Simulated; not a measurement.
# Calculated records

```json
{"subject": "The V2NOS MXene bilayer (AA) under a gate", "lattice_ang": [[2.9502, 0.0, -0.0], [-1.4751, 2.5549, 0.0], [0.0, 0.0, 55.6339]], "atoms": [["S", 0.3333, 0.6667, 0.3892], ["V", 0.6667, 0.3333, 0.418], ["N", 0.0, 1.0, 0.4375], ["V", 0.3333, 0.6667, 0.4575], ["O", 0.6667, 0.3333, 0.4754], ["S", 0.3333, 0.6667, 0.5247], ["V", 0.6667, 0.3333, 0.5534], ["N", 1.0, 0.0, 0.573], ["V", 0.3333, 0.6667, 0.5933], ["O", 0.6667, 0.3333, 0.6108]], "method": "plane-wave DFT, PBE-D3(BJ), built-in PAW (and 2 further levels or steps)", "program": "unnamed code", "settings_of_one_run": "cutoff 420 eV, 42×42×1 k-mesh, Fermi-Dirac occupations, smearing width 0.05 eV, 2 layers, stack V2NOS MXene bilayer (AA), gates one, above, added electrons 0, PAW set soft 2, distance from the layer to a gate 4 Å", "cost": "10 runs, 43 min in all on 4 threads of Arm Neoverse V1, shared host (the runs of this entry)", "notes": "The program’s warnings: xc potential rough in thin density. The first relaxation ran with spin and lost its moment, and the later runs have none; other magnetic states were not tried. The MXene’s terminations sit over the metal atoms of its far layer; the site over carbon or nitrogen, which some compounds prefer, was not run.", "results": {"gap_with_uncharged_gates": "none", "gate_voltage_at_11x1e13_holes_per_cm2": "-7.03 V", "gate_voltage_at_6x1e13_electrons_per_cm2": "+3.77 V", "total_capacitance_near_9x1e13_holes_per_cm2": "2.49 µF/cm²"}}
```

[Logs are printed without paths, hosts, clocks, repeated set-up lines and the standing remarks that a program may print on its own settings, such as how far it seeks lower states.]

[Hosts, paths, dates, database ids (printed as entryN), source tags and the programs' standing remarks are cut or masked in the printed files.]

[Maps of the electrostatic potential energy from the program leave out the sawtooth potential of an applied field or a dipole correction, so their vacuum need not be flat; planar profiles and work functions include it.]
